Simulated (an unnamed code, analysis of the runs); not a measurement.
# Scatterers in a linear Cu chain, part 5 of 6

Which defect blocks the current most, and in which spin?

unnamed code; DFT PBEsol, plane waves, PAW; relaxation of a chain's period (the session's first sound run).

So far, conductance of the junction (G₀): step 5 (the open system, 15 atoms, spin collinear) 0.479; step 8 (the open system, 14 atoms, spin collinear) 0.145. Also absolute moment (μB): step 4 (relaxing the junction, 15 atoms, spin collinear) 1.42; step 5 1.44.

### Step 9. Landauer integrals, 14 atoms

This step: Landauer integrals over the computed T(E), interpolated linearly between its energies (analysis of the runs above).

This step gave:

```
conductance at 300 K, interpolated from T(E) : 0.1452 G₀
thermopower at 300 K                         : -8.046 μV/K
Lorenz number over L0                        : 1.090
spin polarisation of the transmission        : 12.38 %
```

T(E) held rigid; rough near sharp steps of T(E). Conductance at 300 K against shift of the leads' level:

```csv
shift of the leads' level (eV),conductance at 300 K (G₀)
-1.65,0.0706
-1.55,0.0994
-1.45,0.116
-1.40,0.130
-1.30,0.146
-1.20,0.210
-1.10,0.620
-1.05,0.870
-0.95,1.25
-0.85,1.47
-0.75,1.68
-0.65,1.62
-0.60,1.63
-0.50,1.52
-0.40,1.31
-0.30,0.844
-0.20,0.395
-0.15,0.269
-0.05,0.140
0.05,0.156
0.15,0.170
0.20,0.174
0.30,0.178
0.40,0.182
0.50,0.185
0.60,0.191
0.65,0.195
0.75,0.207
0.85,0.224
0.95,0.249
1.05,0.285
1.10,0.310
1.20,0.378
1.30,0.485
1.40,0.651
1.45,0.750
1.55,0.873
1.65,0.720
```

T(E) held rigid; rough near sharp steps of T(E). The thermopower at 300 K by shift of the leads' level:

shift of the leads' level (eV), thermopower at 300 K (μV/K) and a bar from the least value:
```
     -1.6      -29.5 ##########
     -1.4      -14.2 ##############
     -1.2      -74.5 
     -1.0      -24.7 ############
     -0.8       -9.7 ###############
     -0.6        1.1 ##################
     -0.4       11.8 ####################
     -0.2       54.7 ##############################
      0.0       -8.0 ###############
      0.2       -2.7 #################
      0.4       -1.3 #################
      0.6       -2.9 #################
      0.8       -5.8 ################
      1.0      -10.1 ###############
      1.2      -16.5 #############
      1.4      -21.3 ############
      1.6       13.4 ####################
```

The two levels move by half the bias each and T(E) is held rigid. The current from the zero-bias T(E) by bias:

```csv
bias (V),current from the zero-bias T(E) (μA)
0.000,0
0.100,1.13
0.200,2.33
0.300,3.82
0.400,5.76
0.500,8.28
0.600,11.7
0.700,16.3
0.800,21.8
0.900,27.7
1.000,34.0
1.100,40.8
1.200,47.8
1.300,54.9
1.400,62.0
1.500,69.3
1.600,76.5
1.700,83.3
1.800,89.6
1.900,95.6
2.000,101
```

The thermopower is -8.05 μV/K. The Lorenz ratio is 1.09, where the Wiedemann-Franz law gives 1. Moving the level by up to 0.1 eV either way gives -8.7 to 56 μV/K.

### Step 10. Relaxation of the scattering region, 13 atoms, spin none

This step: DFT PBEsol, plane waves, PAW; relaxation of a junction in a chain, ends held (unnamed code).

System of this step: linear Cu chain, one Cu replaced by Sn. The cell holds 13 atoms: 12 Cu and 1 Sn. Its edges and angles: a = 7.500 Å, b = 7.500 Å, c = 29.445 Å, α = 90.0°, β = 90.0°, γ = 90.0°. Regions: held atoms, 7 atoms (7 Cu); free atoms, 6 atoms (5 Cu and 1 Sn). Vacuum lies along a and b. The structure's axis is c.

6 atoms at the defect are free to relax, while 7 stay where the perfect chain has them, so that the ends still repeat as a lead.

The input, input.yaml:

```yaml
crystal:
  lattice:
    - [7.5, 0.0, 0.0]
    - [0.0, 7.5, 0.0]
    - [0.0, 0.0, 29.444799029]
  atoms:
    - { symbol: Cu, position: [0.5, 0.5, 0.0] }
    - { symbol: Cu, position: [0.5, 0.5, 0.076593908] }
    - { symbol: Cu, position: [0.5, 0.5, 0.153187816] }
    - { symbol: Cu, position: [0.5, 0.5, 0.229781725] }
    - { symbol: Cu, position: [0.5, 0.5, 0.306375633] }
    - { symbol: Cu, position: [0.5, 0.5, 0.382969541] }
    - { symbol: Sn, position: [0.5, 0.5, 0.461703046] }
    - { symbol: Cu, position: [0.5, 0.5, 0.540436551] }
    - { symbol: Cu, position: [0.5, 0.5, 0.617030459] }
    - { symbol: Cu, position: [0.5, 0.5, 0.693624367] }
    - { symbol: Cu, position: [0.5, 0.5, 0.770218275] }
    - { symbol: Cu, position: [0.5, 0.5, 0.846812184] }
    - { symbol: Cu, position: [0.5, 0.5, 0.923406092] }
kpoints:
  mp_grid: { grid: [1, 1, 3] }
scf:
  occupations: { method: fermi_dirac, width: 0.05 }
hamiltonian:
  xc: pbesol
relax:
  constraints: [{ sites: [0, 1, 2, 3, 10, 11, 12] }]
  f_tol: 0.03
  max_steps: 40
```

Command:

```
dft run input.yaml --threads 4 --pin off --max-ram 8192MiB --backend cpu --events-out ev --progress --plain --runs-dir out
```

Numbers of over 12 decimals in the logs are rounded to 6 here.

Output:

```text
[...]
Crystal: 13 atoms, lattice volume = 1656.270 Å³
Basis set: ecut = 420 eV, 32483 PW (Γ), exchange–correlation on 108×108×400 points (8 copies of the dense FFT grid, shifted against one another)
Bands: 146, of which v1, the nominal top of the filled ones, is band 121 counted from 1 (120 counted from 0)
Symmetry: 8 space group operations
k-points: 2 of 3 (time reversal used)
[...]
SCF iter   1: F=—  HF=-84985.568301 eV  |F-HF|=—  |Δ(HF+E_count)|=         —  Δρ=5.38e-3  dr2=3.97e0  ethr=1.77e-3  ⟨swp⟩=9.0  Hψ=1358  notcnv=0
[...]
SCF iter  13: F=-84985.343347 eV  HF=-84985.343349 eV  |F-HF|=1.91e-6  |Δ(HF+E_count)|=   1.04e-5  Δρ=1.54e-5  dr2=5.89e-6  ethr=9.30e-9  ⟨swp⟩=4.0  Hψ=781  notcnv=0
SCF 1 converged in 13 iterations: F = -84985.343347 eV  dr2 = 5.89e-6
[...]
relax step   1: F+E_penalty+E_count = -84985.34334749 eV  Δ(F+E_penalty+E_count) = +0.000e0 eV  max|allowed force component| = 7.851e-1 eV/Å  Δτ_max = 0.0000 Å  (13 SCF iters, dr2 threshold 2.25e-5 eV, accepted)
[...]
SCF iter   8: F=-84985.381264 eV  HF=-84985.381272 eV  |F-HF|=8.55e-6  |Δ(HF+E_count)|=   5.85e-6  Δρ=2.43e-5  dr2=8.61e-6  ethr=1.59e-8  ⟨swp⟩=3.0  Hψ=1004  notcnv=0
SCF 2 converged in 8 iterations: F = -84985.381264 eV  dr2 = 8.61e-6
[...]
relax step   2: F+E_penalty+E_count = -84985.38126385 eV  Δ(F+E_penalty+E_count) = -3.792e-2 eV  max|allowed force component| = 2.632e-1 eV/Å  Δτ_max = 0.0474 Å  (8 SCF iters, dr2 threshold 3.85e-5 eV, accepted)
SCF iter   1: F=—  HF=-84985.388026 eV  |F-HF|=—  |Δ(HF+E_count)|=         —  Δρ=5.79e-4  dr2=1.16e-2  ethr=4.66e-5  ⟨swp⟩=3.0  Hψ=526  notcnv=0  defer=28
[...]
SCF iter   8: F=-84985.386117 eV  HF=-84985.386119 eV  |F-HF|=2.21e-6  |Δ(HF+E_count)|=   3.33e-6  Δρ=1.25e-5  dr2=1.96e-6  ethr=1.79e-9  ⟨swp⟩=3.0  Hψ=1037  notcnv=0
SCF 3 converged in 8 iterations: F = -84985.386117 eV  dr2 = 1.96e-6
relax step   3: F+E_penalty+E_count = -84985.38611657 eV  Δ(F+E_penalty+E_count) = -4.853e-3 eV  max|allowed force component| = 1.965e-2 eV/Å  Δτ_max = 0.0232 Å  (8 SCF iters, dr2 threshold 4.33e-6 eV, accepted)
[...]
SCF iter   4: F=-84985.386119 eV  HF=-84985.386119 eV  |F-HF|=4.49e-8  |Δ(HF+E_count)|=   2.47e-8  Δρ=2.43e-6  dr2=7.61e-8  ethr=4.13e-11  ⟨swp⟩=3.0  Hψ=1011  notcnv=0
SCF 4 converged in 4 iterations: F = -84985.386119 eV  dr2 = 7.61e-8
relax step   4: F+E_penalty+E_count = -84985.38611865 eV  Δ(F+E_penalty+E_count) = -2.078e-6 eV  max|allowed force component| = 1.980e-2 eV/Å  Δτ_max = 0.0000 Å  (4 SCF iters, accepted)
SCF converged after 4 iterations
Free energy (F): -84985.386119 eV
[...]
Internal energy: -84985.226360 eV  (E = F + TS)
E sigma→0 (E₀):  -84985.306239 eV
Entropy (-TS):   -0.159759 eV (-12.289 meV/atom)
Fermi energy:    -2.886803 eV
[...]
--- Forces (eV/Å), atoms counted from 1 ---
  atom   1  Cu     0.00000000     0.00000000     0.06901639
  atom   2  Cu    -0.00000000     0.00000000    -0.08346830
  atom   3  Cu     0.00000000     0.00000000     0.06792085
  atom   4  Cu    -0.00000000    -0.00000000    -0.18753729
  atom   5  Cu     0.00000000     0.00000000     0.01719057
  atom   6  Cu    -0.00000000     0.00000000    -0.01607260
  atom   7  Sn    -0.00000000    -0.00000000    -0.00027789
  atom   8  Cu     0.00000000     0.00000000     0.01779383
  atom   9  Cu    -0.00000000     0.00000000    -0.01979607
  atom  10  Cu     0.00000000    -0.00000000     0.01574713
  atom  11  Cu     0.00000000     0.00000000     0.09881104
  atom  12  Cu     0.00000000    -0.00000000     0.09028748
  atom  13  Cu    -0.00000000    -0.00000000    -0.06963336
  max |Σ_I F_I| component: 1.82e-5 eV/Å
--- Relaxed structure (4 steps of the walk, 4 accepted, 0 SCFs on fresh bases) ---
  F+E_penalty+E_count = -84985.38611865 eV   max|allowed force component| = 1.980e-2 eV/Å
  atoms:
    - { symbol: Cu, position: [0.5, 0.5, -7.692309449670331e-11] }
    - { symbol: Cu, position: [0.5, 0.5, 0.076594] }
    - { symbol: Cu, position: [0.5, 0.5, 0.153188] }
    - { symbol: Cu, position: [0.5, 0.5, 0.229782] }
    - { symbol: Cu, position: [0.5, 0.5, 0.305891] }
    - { symbol: Cu, position: [0.5, 0.5, 0.381437] }
    - { symbol: Sn, position: [0.5, 0.5, 0.462135] }
    - { symbol: Cu, position: [0.5, 0.5, 0.542834] }
    - { symbol: Cu, position: [0.5, 0.5, 0.618381] }
    - { symbol: Cu, position: [0.5, 0.5, 0.694514] }
    - { symbol: Cu, position: [0.5, 0.5, 0.770218] }
    - { symbol: Cu, position: [0.5, 0.5, 0.846812] }
    - { symbol: Cu, position: [0.5, 0.5, 0.923406] }
```

Run time: 27 s. Hardware: 4 threads of Intel Xeon Platinum 8488C (Sapphire Rapids), shared host; peak memory 2.3 GiB; 1.7 min of CPU time.

Relaxation path:

```csv
step,energy less that of the first step (eV),largest force component (eV/Å)
1,0.0000,0.7851
2,-0.0379,0.2632
3,-0.0428,0.0197
4,-0.0428,0.0198
```

The atoms that moved most (Å):

```csv
atom,dx,dy,dz,length
Cu8,0.000,0.000,0.071,0.071
Cu6,0.000,0.000,-0.045,0.045
Cu9,0.000,0.000,0.040,0.040
Cu10,0.000,0.000,0.026,0.026
Cu5,0.000,0.000,-0.014,0.014
Sn7,0.000,0.000,0.013,0.013
```

This step gave:

```
energy at zero smearing : -84985.3062 eV
```

The largest force component on a free atom ends at 0.020 eV/Å, under the limit of 0.03. Sn ends nearest to Cu at 2.38 Å and Cu at 2.38 Å.

### Step 11. The open system, 13 atoms, spin none

This step: DFT PBEsol, plane waves, PAW; transmission of a junction in a chain (unnamed code).

The transmission is computed for this geometry, without spin, unlike the transmission run before.

The input, input.yaml:

```yaml
crystal:
  lattice:
    - [7.5, 0.0, 0.0]
    - [0.0, 7.5, 0.0]
    - [0.0, 0.0, 29.444799029]
  atoms:
    - { symbol: Cu, position: [0.5, 0.5, -1.0e-10] }
    - { symbol: Cu, position: [0.5, 0.5, 0.0765939079] }
    - { symbol: Cu, position: [0.5, 0.5, 0.1531878164] }
    - { symbol: Cu, position: [0.5, 0.5, 0.2297817249] }
    - { symbol: Cu, position: [0.5, 0.5, 0.3058905064] }
    - { symbol: Cu, position: [0.5, 0.5, 0.3814372125] }
    - { symbol: Sn, position: [0.5, 0.5, 0.4621352912] }
    - { symbol: Cu, position: [0.5, 0.5, 0.5428336564] }
    - { symbol: Cu, position: [0.5, 0.5, 0.6183809726] }
    - { symbol: Cu, position: [0.5, 0.5, 0.694514489] }
    - { symbol: Cu, position: [0.5, 0.5, 0.7702182754] }
    - { symbol: Cu, position: [0.5, 0.5, 0.8468121839] }
    - { symbol: Cu, position: [0.5, 0.5, 0.9234060919] }
kpoints:
  mp_grid: { grid: [1, 1, 5] }
scf:
  occupations: { method: fermi_dirac, width: 0.05 }
hamiltonian:
  xc: pbesol
output:
  transmission:
    e_range: [-2, 2]
    de: 0.035
    kmesh: [1, 1]
    reduced_basis: true
    leads: [[12, 0]]
  dos: { projected: true, e_range: [-4, 3] }
  write_potential: true
  write_density: true
  volumetric_format: npy
```

Output:

```text
[...]
Crystal: 13 atoms, lattice volume = 1656.270 Å³
Basis set: ecut = 420 eV, 32483 PW (Γ)
Bands: 146, of which v1, the nominal top of the filled ones, is band 121 counted from 1 (120 counted from 0)
Symmetry: 8 space group operations
[...]
k-points: 3 of 5 (time reversal used)
[...]
SCF iter   1: F=—  HF=-84985.605611 eV  |F-HF|=—  |Δ(HF+E_count)|=         —  Δρ=5.24e-3  dr2=3.91e0  ethr=1.77e-3  ⟨swp⟩=9.0  Hψ=2049  notcnv=0
[...]
SCF iter  19: F=-84985.390359 eV  HF=-84985.390359 eV  |F-HF|=1.81e-8  |Δ(HF+E_count)|=   2.02e-8  Δρ=1.96e-6  dr2=8.11e-8  ethr=4.13e-11  ⟨swp⟩=12.0  Hψ=1606  notcnv=0
SCF 1 converged in 19 iterations: F = -84985.390359 eV  dr2 = 8.11e-8
[...]
transmission: 37 of 222 steps passed
transmission: 74 of 222 steps passed
[...]
transmission: 222 of 222 steps passed
[...]
SCF converged after 19 iterations
Free energy (F): -84985.390359 eV
[...]
Internal energy: -84985.238639 eV  (E = F + TS)
E sigma→0 (E₀):  -84985.314499 eV
Entropy (-TS):   -0.151720 eV (-11.671 meV/atom)
Fermi energy:    -2.881772 eV
[...]
--- Band table (eV) ---
  k-point 0: bands = [... 117 lower, -3.0492, -3.0052, -3.0052, -2.9738, -2.8381, -2.7565, -2.7565, -1.7068, ... 21 higher]
  k-point 1: bands = [... 117 lower, -3.0932, -3.0466, -3.0088, -3.0088, -2.7559, -2.7559, -2.6922, -1.8736, ... 21 higher]
  k-point 2: bands = [... 117 lower, -3.1796, -3.0476, -3.0151, -3.0151, -2.7550, -2.7550, -2.4905, -2.1121, ... 21 higher]
--- Transmission ---
  basis      : 497 plane waves across, 37 finite elements along
  points     : 1, standing for a mesh of 1 x 1
[...]
filled         : 34.3 meV over the level at which it is neutral
    channels       : 1.000000e0 a spin
[...]
junction   : crystal 0 to crystal 0, 0.43 to 27.62 Å
    transmission   : 8.146849e-1 a spin
    error estimate : 3.244529e-5 a spin from the reduction of the transverse basis, at the most 7.912571e-4 at -1.860000 eV
    conductance    : 1.1224e14 S/m² at 300 K (1.1386e14 on every other energy)
[...]
resistance     : 2.7641e-3 Ω µm² beyond half of each lead's own
```

The job ended after 48 s (4 threads; peak memory 3.3 GiB; 2.9 min of CPU time).

This step gave:

```
energy at zero smearing                                      : -84985.3145 eV
transmission at the energy nearest the Fermi level, one spin : 0.8147
step of the lead's Hamiltonian                               : 11.6 meV
conductance of the junction                                  : 0.8148 G₀
```

Table of transmission, one spin by energy, zero at the Fermi level:

```csv
energy (eV),"transmission, one spin"
-2.000,0.0541
-1.895,1.8e-4
-1.860,0.480
-1.790,0.201
-1.685,0.124
-1.615,0.143
-1.510,0.203
-1.405,0.302
-1.300,0.516
-1.230,0.992
-1.195,0.782
-1.125,1.09
-1.090,0.986
-0.985,0.806
-0.915,0.738
-0.810,0.703
-0.705,0.739
-0.600,0.807
-0.495,0.865
-0.390,0.899
-0.285,0.912
-0.250,0.912
-0.215,0.910
-0.110,0.868
-0.005,0.815
0.100,0.790
0.205,0.764
0.310,0.738
0.415,0.714
0.485,0.699
0.590,0.678
0.695,0.659
0.800,0.643
0.905,0.628
1.010,0.615
1.115,0.603
1.185,0.595
1.290,0.583
1.395,0.571
1.500,0.558
1.605,0.544
1.710,0.529
1.815,0.514
1.885,0.503
```

The open channels of the lead, one spin by energy, zero at the Fermi level:

energy (eV), open channels of the lead, one spin and a bar from the least value:
```
    -2.00       1.00 
    -1.90       1.00 
    -1.79       3.00 ############
    -1.69       3.00 ############
    -1.58       3.00 ############
    -1.48       3.00 ############
    -1.37       3.00 ############
    -1.23       3.00 ############
    -1.12       4.00 ##################
    -1.02       4.00 ##################
    -0.92       5.00 ########################
    -0.81       6.00 ##############################
    -0.70       6.00 ##############################
    -0.60       6.00 ##############################
    -0.49       4.00 ##################
    -0.39       4.00 ##################
    -0.28       4.00 ##################
    -0.18       4.00 ##################
    -0.07       3.00 ############
    -0.01       1.00 
     0.07       1.00 
     0.17       1.00 
     0.28       1.00 
     0.38       1.00 
     0.48       1.00 
     0.59       1.00 
     0.69       1.00 
     0.80       1.00 
     0.91       1.00 
     1.01       1.00 
     1.11       1.00 
     1.22       1.00 
     1.36       1.00 
     1.47       1.00 
     1.57       1.00 
     1.68       1.00 
     1.78       1.00 
     1.89       1.00 
     1.99       1.00
```

Projected DOS an atom over height of the atomic layer and energy from the Fermi level. Layers: Cu Cu Cu Cu Cu Sn Cu Cu Cu Cu Cu Cu Cu (hydrogen named only where alone); broadened by a Gaussian of 0.15 eV, since few k-points sample the long cell.

Values in states/eV, 22 rows by 13 columns, each cell a mean:
```
 0.1  0.1  0.1  0.0  0.1  0.1  0.1  0.0  0.1  0.1  0.1  0.1  0.1
 0.1  0.3  0.3  0.1  0.2  0.2  0.2  0.1  0.3  0.3  0.1  0.3  0.3
 0.1  0.4  0.3  0.1  0.2  0.2  0.2  0.1  0.3  0.4  0.1  0.4  0.4
 0.1  0.2  0.2  0.1  0.1  0.2  0.1  0.1  0.2  0.2  0.1  0.2  0.2
 0.4  0.2  0.5  0.3  0.3  2.7  0.3  0.3  0.5  0.2  0.4  0.3  0.3
 1.2  0.8  0.8  0.5  0.6  7.8  0.6  0.5  0.8  0.8  1.2  1.1  1.1
 3.8  3.8  1.9  0.8  0.3  3.0  0.3  0.8  2.0  3.8  3.8  3.5  3.5
 5.6  8.1  4.3  1.6  0.2  0.6  0.2  1.6  4.3  7.8  5.6  5.6  5.5
 8.5  9.9  8.6  4.3  0.3  0.5  0.3  4.1  8.1  9.7  8.5 10.1 10.1
 9.5  6.2 10.4 10.9  0.5  0.5  0.5  9.7  9.8  6.2  9.5  8.3  8.3
 4.0  4.4  5.6 10.8  0.6  0.5  0.7 11.6  6.1  4.4  4.1  4.1  4.2
 2.6  2.9  1.8  4.2  0.7  0.3  0.7  5.0  2.0  2.9  2.6  2.4  2.4
 3.1  2.1  3.0  3.1  1.8  0.4  1.7  2.9  2.7  2.0  3.0  2.9  2.9
 2.4  2.7  3.6  2.8  9.0  1.1  9.0  2.7  3.9  2.9  2.3  2.6  2.7
 0.9  0.6  1.0  0.8  9.6  0.6  9.6  0.9  1.3  0.8  0.9  0.7  0.6
 0.5  0.2  0.5  0.6  3.4  0.2  3.4  0.6  0.5  0.2  0.5  0.3  0.3
 0.3  0.4  0.5  1.2  7.3  0.6  7.3  1.2  0.5  0.4  0.3  0.4  0.4
 0.4  0.5  0.5  0.9  5.0  0.7  5.1  0.9  0.5  0.5  0.4  0.4  0.4
 0.7  0.6  0.5  0.5  0.8  0.3  0.9  0.4  0.5  0.6  0.6  0.6  0.6
 0.8  0.7  0.7  0.7  0.4  0.2  0.4  0.7  0.7  0.7  0.8  0.8  0.9
 0.4  0.4  0.5  0.5  0.2  0.1  0.2  0.5  0.6  0.5  0.4  0.4  0.4
 0.0  0.0  0.1  0.1  0.0  0.0  0.0  0.1  0.1  0.1  0.0  0.0  0.0
```
Columns: height of the atomic layer (Å) from 2.26 to 29.4; rows upwards: energy from the Fermi level (eV) from -3.98 to 1.47.

The conductance is 0.815 G₀, with 1 channel a spin open in the lead. The lead's Hamiltonian steps by 11.6 meV, which the program lets pass, though it counts in the error estimate.

### Step 12. Conductance and thermopower from T(E), 13 atoms

This step: Landauer integrals over the computed T(E), interpolated linearly between its energies (analysis of the runs above).

This step gave:

```yaml
conductance_at_300_k_interpolated_from_t_e: 0.8152 G₀
thermopower_at_300_k: 2.813 μV/K
lorenz_number_over_l0: 1.007
```

T(E) held rigid; rough near sharp steps of T(E). Conductance at 300 K against shift of the leads' level:

shift of the leads' level (eV), conductance at 300 K (G₀) and a bar from the least value:
```
     -1.6      0.154 
     -1.4      0.321 #######
     -1.2      0.709 ######################
     -1.0      0.832 ###########################
     -0.8      0.711 ######################
     -0.6      0.806 ##########################
     -0.4      0.895 ##############################
     -0.2      0.903 ##############################
      0.0      0.815 ##########################
      0.2      0.765 ########################
      0.4      0.717 #######################
      0.6      0.676 #####################
      0.8      0.643 ####################
      1.0      0.616 ###################
      1.2      0.593 ##################
      1.4      0.570 #################
      1.6      0.545 ################
```

T(E) held rigid; rough near sharp steps of T(E). Thermopower at 300 K against shift of the leads' level:

shift of the leads' level (eV), thermopower at 300 K (μV/K) and a bar from the least value:
```
    -1.65       -8.5 ####################
    -1.55      -24.6 ##########
    -1.40      -34.6 ####
    -1.30      -40.8 
    -1.20        8.6 ##############################
    -1.10      -15.4 ###############
    -0.95        8.8 ##############################
    -0.85        2.6 ##########################
    -0.75       -3.5 #######################
    -0.65       -5.7 #####################
    -0.50       -3.8 ######################
    -0.40       -2.0 #######################
    -0.30       -0.4 ########################
    -0.15        3.5 ###########################
    -0.05        4.0 ###########################
     0.05        2.3 ##########################
     0.15        2.3 ##########################
     0.30        2.4 ##########################
     0.40        2.3 ##########################
     0.50        2.2 ##########################
     0.65        1.9 ##########################
     0.75        1.8 ##########################
     0.85        1.6 ##########################
     0.95        1.5 ##########################
     1.10        1.4 ##########################
     1.20        1.4 ##########################
     1.30        1.4 ##########################
     1.40        1.5 ##########################
     1.55        1.7 ##########################
     1.65        1.9 ##########################
```

The two levels move by half the bias each and T(E) is held rigid. Table of current from the zero-bias T(E) by bias:

```csv
bias (V),current from the zero-bias T(E) (μA)
0.000,0
0.100,6.32
0.200,12.7
0.300,19.1
0.400,25.6
0.500,32.0
0.600,38.4
0.700,44.8
0.800,51.1
0.900,57.3
1.000,63.4
1.100,69.3
1.200,75.2
1.300,80.8
1.400,86.3
1.500,91.7
1.600,97.0
1.700,102
1.800,107
1.900,113
2.000,118
```

The thermopower is 2.81 μV/K. The Lorenz ratio is 1.01, where the Wiedemann-Franz law gives 1. Moving the level by up to 0.1 eV either way gives 2.3 to 4.6 μV/K.

(Part 5 of 6 ends here.)

[Logs are printed without paths, hosts, clocks, repeated set-up lines and the standing remarks that a program may print on its own settings, such as how far it seeks lower states.]

[Hosts, paths, dates, database ids (printed as entryN), source tags and the programs' standing remarks are cut or masked in the printed files.]
